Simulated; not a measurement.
# Simulated STM of Mo(100)-(3x1) missing row, part 3 of 3

What would an STM show on Mo(100)-(3x1) missing row at several biases?

Plane-wave DFT, PBE, built-in PAW (the session's first sound run).

So far, work function, upper face (eV): step 2 (relaxing the slab) 3.83.

## Step 3: Band densities for the images (continued)

Level of this step: plane-wave DFT, PBE, built-in PAW; Tersoff-Hamann images.

Band density in the ca plane at fractional y = 0.000, with atoms of Mo within 0.2 Å of it.

Values in Å⁻³, 13 rows by 16 columns, each cell a mean:
```
0.00 0.00 0.00 0.04 0.39 0.40 0.08 0.16 0.23 0.06 0.29 0.38 0.05 0.00 0.00 0.00
0.00 0.00 0.00 0.03 0.12 0.11 0.06 0.07 0.07 0.06 0.15 0.10 0.02 0.00 0.00 0.00
0.00 0.00 0.00 0.03 0.11 0.10 0.05 0.07 0.06 0.08 0.08 0.04 0.01 0.00 0.00 0.00
0.00 0.00 0.00 0.04 0.37 0.39 0.08 0.17 0.25 0.10 0.05 0.02 0.00 0.00 0.00 0.00
0.00 0.00 0.00 0.05 0.43 0.46 0.08 0.20 0.30 0.09 0.04 0.01 0.00 0.00 0.00 0.00
0.00 0.00 0.00 0.03 0.19 0.19 0.06 0.09 0.11 0.09 0.06 0.03 0.01 0.00 0.00 0.00
0.00 0.00 0.00 0.03 0.09 0.08 0.05 0.06 0.05 0.06 0.12 0.06 0.01 0.00 0.00 0.00
0.00 0.00 0.00 0.04 0.27 0.28 0.08 0.13 0.16 0.06 0.24 0.25 0.04 0.00 0.00 0.00
0.00 0.00 0.00 0.04 0.44 0.46 0.09 0.17 0.26 0.06 0.32 0.45 0.06 0.01 0.00 0.00
0.00 0.00 0.00 0.04 0.29 0.31 0.08 0.14 0.16 0.06 0.19 0.27 0.05 0.01 0.00 0.00
0.00 0.00 0.00 0.03 0.09 0.09 0.05 0.06 0.05 0.04 0.05 0.06 0.03 0.00 0.00 0.00
0.00 0.00 0.00 0.03 0.17 0.17 0.07 0.09 0.09 0.05 0.10 0.14 0.04 0.01 0.00 0.00
0.00 0.00 0.00 0.04 0.42 0.45 0.09 0.18 0.25 0.07 0.30 0.43 0.06 0.01 0.00 0.00
```
Columns run along c (16.0 Å, from fractional 0.15 to 0.84 of the cell), rows up along a (9.4 Å). Atoms in or near the plane, at fractional coordinates: Mo at (0.36, 0.00), Mo at (0.36, 0.33), Mo at (0.36, 0.67), Mo at (0.50, 0.00), Mo at (0.50, 0.33), Mo at (0.50, 0.67), Mo at (0.63, 0.00), Mo at (0.63, 0.34).

By hand: a state at energy E under a flat barrier decays with κ = 0.512 √(barrier in eV) Å⁻¹. For the window at +0.3 V the mean barrier is 3.85 − (+0.15) = 3.70 eV, so κ = 0.99 Å⁻¹ for states at the zone centre; the fit gives 0.96 Å⁻¹. It is smaller, as where the barrier has not reached its full height so near the surface.

Over the biases and setpoints the corrugation runs from 0.88 to 1.8 Å.

## Step 4: A changed input

A run with a changed input: it repeats the earlier run that gave the images with kpoints.mp_grid.grid from [8, 20, 1] to [2, 5, 1]; its output block differs too.

Contents of input.yaml:

```yaml
crystal:
  lattice:
    - [9.45, 0.0, 0.0]
    - [0.0, 3.15, 0.0]
    - [0.0, 0.0, 23.3]
  atoms:
    - { symbol: Mo, position: [1.7e-09, 0.0, 0.364806867] }
    - { symbol: Mo, position: [0.3333333317, 0.0, 0.364806867] }
    - { symbol: Mo, position: [0.6666666667, 0.0, 0.364806867] }
    - { symbol: Mo, position: [0.1666666667, 0.5, 0.4324034335] }
    - { symbol: Mo, position: [0.5000000017, 0.5, 0.4324034335] }
    - { symbol: Mo, position: [0.8333333317, 0.5, 0.4324034335] }
    - { symbol: Mo, position: [-0.0012162458, 0.0, 0.4986808195] }
    - { symbol: Mo, position: [0.3345495791, 0.0, 0.4986808195] }
    - { symbol: Mo, position: [0.6666666667, 0.0, 0.5015449551] }
    - { symbol: Mo, position: [0.1666666667, 0.5, 0.5686974837] }
    - { symbol: Mo, position: [0.4955641668, 0.5, 0.5681392066] }
    - { symbol: Mo, position: [0.8377691665, 0.5, 0.5681392066] }
    - { symbol: Mo, position: [-0.0036285982, 0.0, 0.6261108454] }
    - { symbol: Mo, position: [0.3369619315, 0.0, 0.6261108454] }
kpoints:
  mp_grid: { grid: [2, 5, 1] }
hamiltonian:
  xc: pbe
scf:
  occupations: { method: fermi_dirac, width: 0.05 }
  convergence: { dr2_threshold: 1.0e-09 }
  n_extra_bands: 28
efield:
  axis: 3
  dipole_correction: true
  ramp_position: 0.97
  ramp_width: 0.06
output:
  band_densities: [{ e_range: [-1.0, 0] }, { e_range: [0, 1.0] }]
  write_potential: true
  write_density: true
  volumetric_format: npy
```

Started as:

```
> dft run input.yaml --threads 4 --pin off --max-ram 6144MiB --backend cpu --events-out ev --progress --plain --runs-dir out
```

Numbers of over 12 decimals in the logs are rounded to 6 here.

The log of the run:

```text
[...]
Crystal: 14 atoms, lattice volume = 693.583 Å³
Basis set: ecut = 420 eV, 13573 PW (Γ)
Bands: 126, of which v1, the nominal top of the filled ones, is band 98 counted from 1 (97 counted from 0)
Symmetry: 4 space group operations
[...]
k-points: 6 of 10
[...]
SCF iter   1: F=—  HF=-69371.619081 eV  |F-HF|=—  |Δ(HF+E_count)|=         —  Δρ=6.35e-3  dr2=9.15e-1  ethr=1.77e-3  p=0.054 e·Å  D=1.40e-2 V/Å  ΔV_dip=-0.33 eV  dr2_dipole=4.75e-2  V_vac-E_F(+/−)=3.73/4.06 eV  ⟨swp⟩=9.0  Hψ=3542  notcnv=0  defer=10
[...]
SCF iter  12: F=-69371.561245 eV  HF=-69371.561245 eV  |F-HF|=1.00e-9  |Δ(HF+E_count)|=   3.22e-9  Δρ=2.57e-7  dr2=8.48e-10  ethr=1.00e-12  p=0.036 e·Å  D=9.32e-3 V/Å  ΔV_dip=-0.22 eV  dr2_dipole=4.14e-11  V_vac-E_F(+/−)=3.75/3.96 eV  ⟨swp⟩=12.3  Hψ=2867  notcnv=0
SCF 1 converged in 12 iterations: F = -69371.561245 eV  dr2 = 8.48e-10
[...]
SCF converged after 12 iterations
Free energy (F): -69371.561245 eV
[...]
Internal energy: -69371.430046 eV  (E = F + TS)
E sigma→0 (E₀):  -69371.495646 eV
Entropy (-TS):   -0.131199 eV (-9.371 meV/atom)
Fermi energy:    4.069404 eV
Dipole field:    D = 0.009327 V/Å  (p = 0.035752 e·Å, saw-weighted, corrected)
Work function:   Φ+ = 3.7466 eV   Φ− = 3.9639 eV
[...]
--- Band table (eV; the first three rows and the last of 6) ---
  k-point 0: bands = [... 94 lower, 3.4766, 3.7624, 3.7663, 3.9623, 3.9921, 4.0150, 4.1596, 4.2374, ... 24 higher]
  k-point 1: bands = [... 94 lower, 3.4009, 3.6137, 3.8272, 3.9101, 3.9475, 4.0500, 4.2309, 4.3326, ... 24 higher]
  k-point 2: bands = [... 94 lower, 3.7863, 3.9992, 4.2812, 4.3349, 4.4034, 4.4671, 4.7241, 4.7247, ... 24 higher]
  k-point 5: bands = [... 94 lower, 3.6775, 3.8542, 4.0672, 4.1905, 4.3565, 4.4644, 4.7799, 4.9264, ... 24 higher]
--- Band densities, each state counted as filled ---
  window                                       electrons  max residual (eV)  cut levels
  e_range: [-1, 0]                             17.600000             2.8e-6           0
  e_range: [0, 1]                              15.800000             4.2e-4           0
```

Wall time 14 s (4 threads of Intel Xeon Platinum 8488C (Sapphire Rapids), shared host); peak memory 2 GiB; 55 s of CPU time.

```csv
quantity,this run,earlier run,difference
"work function, upper face (eV)",3.747,3.849,-0.10
"work function, lower face (eV)",3.964,3.953,0.011
dipole along the normal (e·Å),0.03575,0.01707,0.019
decay constant at -1 V (Å⁻¹),1.054,1.049,0.0050
"corrugation at -1 V, setpoint from 3 Å (Å)",1.318,1.312,0.0054
decay constant at +1 V (Å⁻¹),0.9144,0.9150,-6.7e-4
"corrugation at +1 V, setpoint from 3 Å (Å)",1.700,1.674,0.027
```

What moves beyond 0.01 in its unit (for the dipole 0.5 % and 5e-5 e·Å, for corrugations under 0.1 Å a tenth of their size): dipole along the normal (+0.0187 e·Å), work function, upper face (-0.102 eV), corrugation at +1 V, setpoint from 3 Å (+0.0266 Å) and work function, lower face (+0.0111 eV).

The change shows in the results, which are not taken further.

## Step 5: A changed input

This step: plane-wave DFT, PBE, built-in PAW; Tersoff-Hamann images, but for the change named below.

An input spoilt on purpose, to show how the run answers: it repeats the earlier run that gave the images with magnetization.spin_polarized to many, and scf.max_iter set to 80; its output block differs too.

input.yaml: that of step 4 with these lines changed.

```diff
@@ -21,3 +21,3 @@
 kpoints:
-  mp_grid: { grid: [2, 5, 1] }
+  mp_grid: { grid: [8, 20, 1] }
 hamiltonian:
@@ -28,2 +28,3 @@
   n_extra_bands: 28
+  max_iter: 80
 efield:
@@ -38 +39,3 @@
   volumetric_format: npy
+magnetization:
+  spin_polarized: many
```

The log of the run:

```text
Error: YAML parse error: error: line 41 column 19: invalid boolean (strict mode expects true/false)
  --> <input>:41:19
   |
39 |   volumetric_format: npy
40 | magnetization:
41 |   spin_polarized: many
   |                   ^ invalid boolean (strict mode expects true/false)
```

Run time: 0.02 s. Hardware: 4 threads; peak memory 0.03 GiB.

The program refused the input before any cycle.

The program's message: “Error: YAML parse error: error: line 41 column 19: invalid boolean (strict mode expects true/false)”

The fault put into the input: a value of the wrong type.

## Step 6: Results

```yaml
work_function: 3.85 eV
filled_states_sample_bias_minus_0p3_v_setpoint_the_mean_density_at_3_a: corrugation 1.8 Å, highest 1.7 Å off the nearest upper atom (Mo)
filled_states_sample_bias_minus_0p3_v_setpoint_the_mean_density_at_4p5_a: corrugation 1.2 Å, highest over Mo
filled_states_sample_bias_minus_1_v_setpoint_the_mean_density_at_3_a: corrugation 1.3 Å, highest 1.7 Å off the nearest upper atom (Mo)
filled_states_sample_bias_minus_1_v_setpoint_the_mean_density_at_4p5_a: corrugation 0.97 Å, highest over Mo
filled_states_sample_bias_minus_2_v_setpoint_the_mean_density_at_3_a: corrugation 1.1 Å, highest 1.7 Å off the nearest upper atom (Mo)
filled_states_sample_bias_minus_2_v_setpoint_the_mean_density_at_4p5_a: corrugation 0.88 Å, highest over Mo
empty_states_sample_bias_plus_0p3_v_setpoint_the_mean_density_at_3_a: corrugation 1.3 Å, highest 1.7 Å off the nearest upper atom (Mo)
empty_states_sample_bias_plus_0p3_v_setpoint_the_mean_density_at_4p5_a: corrugation 0.96 Å, highest 1.7 Å off the nearest upper atom (Mo)
empty_states_sample_bias_plus_1_v_setpoint_the_mean_density_at_3_a: corrugation 1.7 Å, highest over Mo
empty_states_sample_bias_plus_1_v_setpoint_the_mean_density_at_4p5_a: corrugation 1.0 Å, highest 1.1 Å off the nearest upper atom (Mo)
empty_states_sample_bias_plus_2_v_setpoint_the_mean_density_at_4p5_a: corrugation 0.94 Å, highest over Mo
```

What this shows: The bright spots lie over a site between the upper atoms or, by bias and height, over Mo in the filled states and over a site between the upper atoms or, by bias and height, over Mo or, by bias and height, over a point to the side of Mo in the empty states, with corrugations from 0.88 to 1.8 Å. Between 3 and 5 Å the density falls as exp(−2κz) with κ from 0.90 to 1.07 Å⁻¹, so the current drops by a factor of 6.1 to 8.5 per ångström. The Tersoff-Hamann model takes an s-wave tip and leaves out forces between tip and sample. The in-plane cell was held at the value typed in, not relaxed. Spin-orbit coupling is left out, which matters for the bands of elements this heavy.

[Logs are printed without paths, hosts, clocks, repeated set-up lines and the standing remarks that a program may print on its own settings, such as how far it seeks lower states.]

[Hosts, paths, dates, database ids (printed as entryN), source tags and the programs' standing remarks are cut or masked in the printed files.]
